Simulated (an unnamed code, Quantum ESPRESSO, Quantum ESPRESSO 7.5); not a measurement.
# 1T-ZnF2, 1 layer: capacitance across a vacuum gap

How does the Fermi level of 1T-ZnF2, 1 layer move as charge is added against a counter-electrode?

Program: Quantum ESPRESSO 7.5. Level of theory: plane-wave DFT, PBE, GBRV ultrasoft pseudopotentials (geometry by the unnamed code with PAW datasets; geometry under PBE). Results are calculated unless marked as measured.

### Step 1. The structure

The cell holds 3 atoms: 2 F and 1 Zn. Cell: a = 2.439 Å, b = 2.439 Å, c = 18.075 Å, α = 90.0°, β = 90.0°, γ = 120.0°. It derives from ZnF2. Vacuum lies along c.

This sheet is a model structure: its symmetry is held, and its stability is not tested here.

### Step 2. Geometry from the unnamed code

A relaxation in the unnamed code fixes the structure of this slab for the runs on it.

File input.yaml:

```yaml
crystal:
  lattice:
    - [2.438894, 0.0, 0.0]
    - [-1.219447, 2.1121441611, 0.0]
    - [0.0, 0.0, 18.0748651544]
  atoms:
    - { symbol: F, position: [0.6666666667, 0.3333333333, 0.4426035786] }
    - { symbol: Zn, position: [0.0, 0.0, 0.5] }
    - { symbol: F, position: [0.3333333333, 0.6666666667, 0.5573964214] }
kpoints:
  mp_grid: { grid: [12, 12, 1] }
hamiltonian:
  xc: pbe
scf:
  occupations: { method: fermi_dirac, width: 0.05 }
  convergence: { dr2_threshold: 1.0e-08 }
efield:
  axis: 3
  dipole_correction: true
  ramp_position: 0.97
  ramp_width: 0.04
relax:
  f_tol: 0.01
  cell: { fix: [c, alpha, beta] }
output:
  write_potential: true
  write_density: true
  volumetric_format: npy
```

Launch:

```bash
$ dft run input.yaml --threads 4 --pin off --max-ram 8192MiB --backend cpu --events-out ev --progress --plain --runs-dir out
```

Numbers of over 12 decimals in the logs are rounded to 6 here.

Output:

```text
Warning: relax.cell: scf.convergence.dr2_threshold = 1e-8 eV is looser than the 3e-10 eV advised for a relaxation that steers and ends on the stress (1e-10 eV for each atom of the cell: 3). What an SCF threshold leaves in a stress goes as its square root, and in the free energy as the threshold itself, and one threshold admits the most on a small cell: [figures from the program's tests cut] Set scf.convergence.dr2_threshold to 3e-10 eV or tighter. The threshold is an SCF's pass mark: one that does not reach it within its budget of iterations ends unconverged, or closes short of it on a stop that the run arms, and scf.convergence.dr2_threshold's page says what that costs each kind of run
Engine: dft, aarch64-unknown-linux-gnu
Pseudopotentials: kind: paw
Pseudopotential: F, paw, valence charge 7, recommended cutoff 420 eV (normal), F.paw
Pseudopotential: Zn, paw, valence charge 12, recommended cutoff 420 eV (normal), Zn.paw
Functional definition: PBE
  parameter kappa = 0.804
  parameter beta = 0.066725
  exchange = pbe_x(kappa = kappa, mu = beta*pi^2/3)
  correlation = pbe_c(beta = beta)
Crystal: 3 atoms, lattice volume = 93.109 Å³
Basis set: ecut = 420 eV, 1735 PW (Γ), exchange–correlation on 36×36×250 points (8 copies of the dense FFT grid, shifted against one another)
Bands: 17, of which v1, the nominal top of the filled ones, is band 13 counted from 1 (12 counted from 0)
Symmetry: 6 space group operations
k-points: 19 of 144 (time reversal used)
Non-local potential: F, projectors of the file, l = 0: 2, l = 1: 2, l = 2: 1
Non-local potential: Zn, projectors of the file, l = 0: 2, l = 1: 2, l = 2: 3, l = 3: 1
PAW form: soft (Blöchl's): semilocal exchange-correlation on the pseudo side does not see the compensation charge
PAW one-centre angular grid: F, 110 points (default); XC on 64 Gauss nodes
PAW one-centre angular grid: Zn, 590 points (default); XC on 64 Gauss nodes
Initial density: superposition of atomic densities (neutral atoms: chi_scale 0, normalization atom), corrected by the library's trained network
Initial wavefunctions: pseudopotential atomic-orbital guess
Functional: x = pbe(κ = 0.804, μ = 0.219515), c = pbe(β = 0.066725)
SCF iter   1: F=—  HF=-4931.091203 eV  |F-HF|=—  |Δ(HF+E_count)|=         —  Δρ=2.95e-3  dr2=2.34e-2  ethr=1.77e-3  p=0.000 e·Å  D=1.32e-4 V/Å  ΔV_dip=-0.00 eV  dr2_dipole=8.37e-9  V_vac-E_F(+/−)=3.60/3.61 eV  ⟨swp⟩=8.7  Hψ=2254  notcnv=0
efield: sawtooth ramp at fractional position 0.9700 (set: `efield.ramp_position`, or a place that a band, a saddle search or an elastic batch's reference lends), width 0.0400; the density the first Hamiltonian is built on has a dipole p = 0.000 e·Å; the dipole correction subtracts the counter field D = 1.32e-4 V/Å, which shifts the + side's vacuum level by -0.00 eV against the − side's; the planar-averaged density in the ramp window peaks in size at 1.6e-5 e/Å³
preconditioner: auto → none  [insulator: Δε(μ)=5.883 eV  Ē_g=18.698 eV  σ=0.050 eV  W_gap=1.00  n_scr=12 (ndim 8)  ℏωp=19.6 eV  f_vac=0.743  D(μ)=0.00/eV (n_scr^D=0)  ε∞_Penn≈2.1]
SCF iter   2: F=—  HF=-4931.082202 eV  |F-HF|=—  |Δ(HF+E_count)|=   9.00e-3  Δρ=1.67e-3  dr2=2.20e-3  ethr=9.00e-5  p=0.000 e·Å  D=4.23e-5 V/Å  ΔV_dip=-0.00 eV  dr2_dipole=1.74e-11  V_vac-E_F(+/−)=4.13/4.13 eV  ⟨swp⟩=3.4  Hψ=861  notcnv=0
SCF iter   3: F=—  HF=-4931.082141 eV  |F-HF|=—  |Δ(HF+E_count)|=   6.14e-5  Δρ=5.00e-4  dr2=3.62e-4  ethr=8.45e-6  p=0.000 e·Å  D=3.82e-5 V/Å  ΔV_dip=-0.00 eV  dr2_dipole=2.07e-9  V_vac-E_F(+/−)=4.23/4.23 eV  ⟨swp⟩=3.2  Hψ=727  notcnv=0
SCF iter   4: F=—  HF=-4931.082495 eV  |F-HF|=—  |Δ(HF+E_count)|=   3.54e-4  Δρ=4.18e-4  dr2=9.78e-5  ethr=1.39e-6  p=-0.000 e·Å  D=-1.62e-5 V/Å  ΔV_dip=0.00 eV  dr2_dipole=7.04e-10  V_vac-E_F(+/−)=4.35/4.35 eV  ⟨swp⟩=3.4  Hψ=796  notcnv=0
SCF iter   5: F=—  HF=-4931.082692 eV  |F-HF|=—  |Δ(HF+E_count)|=   1.97e-4  Δρ=2.47e-5  dr2=2.44e-7  ethr=3.76e-7  p=0.000 e·Å  D=1.16e-6 V/Å  ΔV_dip=-0.00 eV  dr2_dipole=1.77e-10  V_vac-E_F(+/−)=4.42/4.42 eV  ⟨swp⟩=3.7  Hψ=787  notcnv=0
SCF iter   6: F=—  HF=-4931.082691 eV  |F-HF|=—  |Δ(HF+E_count)|=   1.76e-6  Δρ=8.20e-6  dr2=4.66e-8  ethr=9.39e-10  p=-0.000 e·Å  D=-1.45e-5 V/Å  ΔV_dip=0.00 eV  dr2_dipole=1.75e-10  V_vac-E_F(+/−)=4.42/4.42 eV  ⟨swp⟩=3.2  Hψ=779  notcnv=0
SCF iter   7: F=-4931.082691 eV  HF=-4931.082691 eV  |F-HF|=2.96e-8  |Δ(HF+E_count)|=   3.90e-7  Δρ=2.46e-6  dr2=3.87e-9  ethr=3.85e-11  p=0.000 e·Å  D=1.28e-6 V/Å  ΔV_dip=-0.00 eV  dr2_dipole=1.96e-10  V_vac-E_F(+/−)=4.41/4.42 eV  ⟨swp⟩=11.8  Hψ=2819  notcnv=0
SCF 1 converged in 7 iterations: F = -4931.082691 eV  dr2 = 3.87e-9
  greatest PAW one-centre occupation: 1.000 electrons in one spin orbital (limit 2), on the Zn atom at site 1 (counted from 0), in its partial waves of l = 2
relax step   1: F+E_penalty+E_count = -4931.08269106 eV  Δ(F+E_penalty+E_count) = +0.000e0 eV  max|allowed force component| = 8.919e0 eV/Å  Δτ_max = 0.0000 Å  P = +42.109 GPa  Ω = 93.109 Å³  fix = [c, alpha, beta]  reactions: c +31.858 GPa  (7 SCF iters, accepted)
Crystal: 3 atoms, lattice volume = 102.436 Å³
Basis set: ecut = 420 eV, 2047 PW (Γ), exchange–correlation on 36×36×250 points (8 copies of the dense FFT grid, shifted against one another)
Initial density: handed on by an earlier stage of this run
Initial wavefunctions: those handed on with the density
iter 1 solved again at ethr=6.14e-4 eV; its pass at ethr=3.10e-3 eV (dr2=1.60e-1 eV) is discarded
SCF iter   1: F=—  HF=-4933.948709 eV  |F-HF|=—  |Δ(HF+E_count)|=         —  Δρ=1.65e-2  dr2=1.58e-1  ethr=6.14e-4  p=0.000 e·Å  D=5.32e-7 V/Å  ΔV_dip=-0.00 eV  dr2_dipole=1.96e-10  V_vac-E_F(+/−)=4.79/4.79 eV  ⟨swp⟩=1.0  Hψ=2446  notcnv=0
efield: sawtooth ramp at fractional position 0.9700 (set: `efield.ramp_position`, or a place that a band, a saddle search or an elastic batch's reference lends), width 0.0400; the density the first Hamiltonian is built on has a dipole p = 0.000 e·Å; the dipole correction subtracts the counter field D = 5.32e-7 V/Å, which shifts the + side's vacuum level by -0.00 eV against the − side's; the planar-averaged density in the ramp window peaks in size at 8.2e-6 e/Å³
preconditioner: auto → none  [insulator: Δε(μ)=5.343 eV  Ē_g=17.610 eV  σ=0.050 eV  W_gap=1.00  n_scr=12 (ndim 8)  ℏωp=18.7 eV  f_vac=0.742  D(μ)=0.00/eV (n_scr^D=0)  ε∞_Penn≈2.1]
[...]
relax step  16: F+E_penalty+E_count = -4936.89274590 eV  Δ(F+E_penalty+E_count) = -1.099e-2 eV  max|allowed force component| = 4.871e-4 eV/Å  Δτ_max = 0.0000 Å  P = +0.037 GPa  Ω = 157.517 Å³  fix = [c, alpha, beta]  reactions: c -0.001 GPa  stress off target by 5.51e-2 GPa on what of the cell is left free  SCF on the basis re-selected at this cell (its energy is not comparable with the rows above)  (7 SCF iters)
relax step  17: F+E_penalty+E_count = -4936.89234855 eV  Δ(F+E_penalty+E_count) = +3.974e-4 eV  max|allowed force component| = 5.823e-5 eV/Å  Δτ_max = 0.0021 Å  P = +0.002 GPa  Ω = 157.902 Å³  energy of the carried Pulay correction = -4.672e-4 eV  fix = [c, alpha, beta]  reactions: c +0.001 GPa  (6 SCF iters, accepted)
iter 1 solved again at ethr=1.06e-6 eV; its pass at ethr=3.10e-3 eV (dr2=2.76e-4 eV) is discarded
SCF iter   1: F=—  HF=-4936.892379 eV  |F-HF|=—  |Δ(HF+E_count)|=         —  Δρ=4.51e-5  dr2=9.81e-8  ethr=1.06e-6  p=-0.000 e·Å  D=-9.11e-6 V/Å  ΔV_dip=0.00 eV  dr2_dipole=1.37e-11  V_vac-E_F(+/−)=6.71/6.71 eV  ⟨swp⟩=3.1  Hψ=2883  notcnv=0
efield: sawtooth ramp at fractional position 0.9700 (set: `efield.ramp_position`, or a place that a band, a saddle search or an elastic batch's reference lends), width 0.0400; the density the first Hamiltonian is built on has a dipole p = -0.000 e·Å; the dipole correction subtracts the counter field D = -9.11e-6 V/Å, which shifts the + side's vacuum level by +0.00 eV against the − side's; the planar-averaged density in the ramp window peaks in size at 6.0e-6 e/Å³
eigensolver tolerance schedule: the retry pair's looser diagonalisation over-reported the residual by 2813.03 of it (diagonalisation noise at 26.92 of the residual, at the tolerance the schedule requests for it); recorded, not acted on — ethr = c·dr2/N_el stays at c = 1.0e-1
preconditioner: auto → none  [insulator: Δε(μ)=4.542 eV  Ē_g=15.169 eV  σ=0.050 eV  W_gap=1.00  n_scr=10 (ndim 8)  ℏωp=15.1 eV  f_vac=0.753  D(μ)=0.00/eV (n_scr^D=0)  ε∞_Penn≈2.0]
SCF iter   2: F=—  HF=-4936.892597 eV  |F-HF|=—  |Δ(HF+E_count)|=   2.17e-4  Δρ=2.28e-5  dr2=4.15e-8  ethr=3.77e-10  p=-0.000 e·Å  D=-6.30e-6 V/Å  ΔV_dip=0.00 eV  dr2_dipole=1.18e-11  V_vac-E_F(+/−)=6.71/6.71 eV  ⟨swp⟩=3.0  Hψ=829  notcnv=0
SCF iter   3: F=—  HF=-4936.892733 eV  |F-HF|=—  |Δ(HF+E_count)|=   1.36e-4  Δρ=8.80e-6  dr2=8.30e-9  ethr=3.85e-11  p=-0.000 e·Å  D=-9.59e-6 V/Å  ΔV_dip=0.00 eV  dr2_dipole=2.96e-11  V_vac-E_F(+/−)=6.71/6.71 eV  ⟨swp⟩=10.4  Hψ=2787  notcnv=0
iter 4 met the thresholds in force, and the SCF goes on: an eigenvalue changes by 5.58 meV, over its tolerance of 3.16 meV (output.eigenvalues, Limitations)
SCF iter   4: F=-4936.892780 eV  HF=-4936.892779 eV  |F-HF|=6.97e-7  |Δ(HF+E_count)|=   4.65e-5  Δρ=7.88e-7  dr2=4.98e-10  ethr=3.19e-11  p=-0.000 e·Å  D=-6.09e-6 V/Å  ΔV_dip=0.00 eV  dr2_dipole=1.23e-11  V_vac-E_F(+/−)=6.71/6.71 eV  ⟨swp⟩=9.4  Hψ=2716  notcnv=0
iter 5 met the thresholds in force, and the SCF goes on: an eigenvalue changes by 6.29 meV, over its tolerance of 3.16 meV (output.eigenvalues, Limitations)
SCF iter   5: F=-4936.892780 eV  HF=-4936.892780 eV  |F-HF|=4.21e-7  |Δ(HF+E_count)|=   2.77e-7  Δρ=4.21e-7  dr2=1.34e-10  ethr=1.91e-12  p=-0.000 e·Å  D=-8.33e-6 V/Å  ΔV_dip=0.00 eV  dr2_dipole=4.69e-12  V_vac-E_F(+/−)=6.71/6.71 eV  ⟨swp⟩=7.1  Hψ=2234  notcnv=0
Mixer restart at iter 5: flushing history
SCF iter   6: F=-4936.892780 eV  HF=-4936.892780 eV  |F-HF|=8.74e-10  |Δ(HF+E_count)|=   4.21e-7  Δρ=8.11e-7  dr2=8.78e-10  ethr=1.00e-12  p=-0.000 e·Å  D=-5.06e-6 V/Å  ΔV_dip=0.00 eV  dr2_dipole=3.96e-11  V_vac-E_F(+/−)=6.71/6.71 eV  ⟨swp⟩=7.4  Hψ=2261  notcnv=0
SCF 18 converged in 6 iterations: F = -4936.892780 eV  dr2 = 8.78e-10
relax step  18: F+E_penalty+E_count = -4936.89278018 eV  Δ(F+E_penalty+E_count) = -4.316e-4 eV  max|allowed force component| = 9.506e-5 eV/Å  Δτ_max = 0.0000 Å  P = +0.003 GPa  Ω = 157.902 Å³  fix = [c, alpha, beta]  reactions: c +0.000 GPa  stress off target by 4.21e-3 GPa on what of the cell is left free  SCF on the basis re-selected at this cell (its energy is not comparable with the rows above)  (6 SCF iters)
basis re-selected at this cell: Δ(F+E_penalty+E_count) = -4.316e-4 eV, ΔP = +0.001 GPa vs the last step (what re-selecting the basis moved, of the pressure what is left beyond the Pulay correction that the steps carried, after the strain that the cell walked since its last selection, with what the two solves' SCF thresholds leave and, on support functions, any second-order correction that the steps lacked; it is no m [...]
WARN: The output density's exchange-correlation potential varies sharply where the density is thin. Do not read a vacuum level from v_tot or v_xc, or from such a field of the output density. On a cell that repeats whose density bears no net charge and no dipole along the vacuum's axis use v_es (v_loc + v_h of the components); under efield.dipole_correction with no amplitude use v_es + v_field, which holds any externa [...]
SCF converged after 6 iterations
an eigenvalue changed by more than its tolerance at an iteration that met the thresholds in force, so the SCF went on 2 times, its first undamped step at iteration 5: the last check found none over its tolerance
Free energy (F): -4936.892780 eV
Harris-Foulkes:  -4936.892780 eV  (|F-HF|=8.74e-10)
Internal energy: -4936.892780 eV  (E = F + TS)
E sigma→0 (E₀):  -4936.892780 eV
Fermi energy:    -4.001411 eV
Dipole field:    D = -0.000015 V/Å  (p = -0.000013 e·Å, saw-weighted, corrected)
Work function:   Φ+ = 6.7060 eV   Φ− = 6.7060 eV
Levels:          The Fermi level and band energies are counted from a zero that moves with the ramp; work functions are not
--- Per-component energies (eV) ---
  E_band       = -299.977641
  E_kinetic    = 542.288801
  E_local      = -17671.182713  (includes V_loc(G=0)·N_el)
  E_nonlocal   = 771.069980
  E_hartree    = 8427.775650
  E_xc         = -293.968247
  E_vxc        = -252.976991  (∫ρ·V_xc dr)
  E_paw        = -2238.088311  (= ΣΔE_a)
  E_vpaw       = -544.731931  (= ΣTr[D̂ρ^β])
  E_aug_tail   = 0.003721  (compensation charges beyond the density's cutoff)
  E_efield     = 0.000000  (sawtooth field / dipole correction)
  E_vefield    = 0.000069  (∫n·V_field dr)
  E_ewald      = 5525.208340
  E_smearing   = -0.000000  (= −TS)
  E_closure    = -0.000000  (closes the sum)
  Σ components = -4936.892780   (vs F -4936.892780, Δ=0.00e0)
--- Forces (eV/Å), atoms counted from 1 ---
  atom   1  F      0.00000000    -0.00000000     0.00008900
  atom   2  Zn    -0.00000000    -0.00000000    -0.00000123
  atom   3  F      0.00000000     0.00000000    -0.00009870
  max |Σ_I F_I| component: 1.09e-5 eV/Å
--- Stress (GPa, compression-positive) ---
        0.004208       0.000000      -0.000000
        0.000000       0.004208       0.000000
       -0.000000       0.000000       0.000153
  P = ⅓ Tr σ = 0.0029 GPa (0.029 kbar)
--- Band table (eV; the first three rows and the last of 19) ---
  k-point 0: bands = [... 9 lower, -7.8045, -7.5066, -6.3496, -6.3496, -1.8078, 1.4672, 2.5381, 3.2253]
  k-point 1: bands = [... 9 lower, -7.7407, -7.4587, -6.4642, -6.3682, -1.5651, 1.6365, 2.6685, 3.3816]
  k-point 2: bands = [... 9 lower, -7.7681, -7.3558, -6.7398, -6.4045, -0.9200, 2.1046, 3.0561, 3.8364]
  k-point 18: bands = [... 9 lower, -8.2410, -8.2410, -6.6664, -6.6664, 2.5502, 6.0787, 6.0787, 6.0814]
--- Relaxed structure (14 steps of the walk, 14 accepted, 4 SCFs on fresh bases) ---
  F+E_penalty+E_count = -4936.89278018 eV   max|allowed force component| = 9.506e-5 eV/Å   (the final SCF, on the basis selected at the relaxed cell)
  cell:  # Å, volume = 157.9021 Å³
    - [3.176077, 0, 0]
    - [-1.588039, 2.750564, 0]
    - [0, 0, 18.0748651544]
  atoms:
    - { symbol: F, position: [0.666667, 0.333333, 0.445860] }
    - { symbol: Zn, position: [0, 0, 0.500000] }
    - { symbol: F, position: [0.333333, 0.666667, 0.554140] }
```

The job ended after 19 s (4 threads of Arm Neoverse V2, shared host; peak memory 0.43 GiB).

Relaxation path:

| step | energy less that of the first step (eV) | largest force component (eV/Å) | pressure (GPa) | volume (Å³) |
| --- | --- | --- | --- | --- |
| 1 | 0.0000 | 8.9191 | 42.11 | 93.11 |
| 2 | -2.8030 | 4.5809 | 22.73 | 102.44 |
| 3 | -4.2718 | 1.7133 | 9.95 | 112.17 |
| 4 | -4.7750 | 0.3467 | 2.18 | 122.37 |
| 5 | -4.8153 | 0.0120 | -0.59 | 127.13 |
| 6 | -4.8155 | 0.0078 | -0.56 | 127.03 |
| 7* | -5.3170 | 0.1108 | 4.05 | 127.03 |
| 8 | -5.5947 | 0.0261 | 2.10 | 138.14 |
| 9 | -5.6808 | 0.0015 | 0.21 | 149.17 |
| 10 | -5.6773 | 0.0013 | -0.11 | 151.01 |
| 11* | -5.7891 | 0.0092 | 0.68 | 151.01 |
| 12 | -5.8003 | 0.0007 | 0.26 | 154.93 |
| 13 | -5.7978 | 0.0695 | 0.10 | 157.87 |
| 14 | -5.7989 | 0.0144 | -0.03 | 157.61 |
| 15 | -5.7991 | 0.0010 | 0.01 | 157.52 |
| 16* | -5.8101 | 0.0005 | 0.04 | 157.52 |
| 17 | -5.8097 | 0.0001 | 0.00 | 157.90 |
| 18* | -5.8101 | 0.0001 | 0.00 | 157.90 |

Relaxation steps marked * repeat the geometry before them on a plane-wave basis chosen anew for their cell, so energy and pressure can jump there.

Forces are held to the 6 operations that the run works with; a distortion that breaks them can't arise in this run.

| cell as run | before | after | change |
| --- | --- | --- | --- |
| a (Å) | 2.439 | 3.176 | +30.2 % |
| b (Å) | 2.439 | 3.176 | +30.2 % |

The atoms that moved most (Å, along periodic axes as changes of fractional coordinates times the final cell, across vacuum about the mean position):

| atom | dx | dy | dz | length |
| --- | --- | --- | --- | --- |
| F1 | 0.000 | 0.000 | 0.059 | 0.059 |
| F3 | 0.000 | 0.000 | -0.059 | 0.059 |

Final coordinates:

```xyz
3
Lattice="3.1761 0.0000 0.0000 -1.5880 2.7506 0.0000 0.0000 0.0000 18.0749" Properties=species:S:1:pos:R:3
F     1.5880    0.9169    8.0589
Zn    0.0000    0.0000    9.0374
F     0.0000    1.8337   10.0160
```

Read from the output:

```
free energy                                                      : -4936.8928 eV
Fermi energy                                                     : -4.001 eV
gap by band count                                                : 4.542 eV
symmetry operations                                              : 6
dipole along the normal                                          : -1.27e-5 e·Å
vacuum level at the upper face over a Fermi level inside the gap : 6.706 eV
vacuum level at the lower face over a Fermi level inside the gap : 6.706 eV
```

(Continued in part 2 of 4.)

[Logs are printed without paths, hosts, clocks, repeated set-up lines and the standing remarks that a program may print on its own settings, such as how far it seeks lower states.]

[Hosts, paths, dates, database ids (printed as entryN), source tags and the programs' standing remarks are cut or masked in the printed files.]

[Maps of the electrostatic potential energy from the unnamed code leave out the sawtooth potential of an applied field or a dipole correction, so their vacuum need not be flat; planar profiles and work functions include it.]
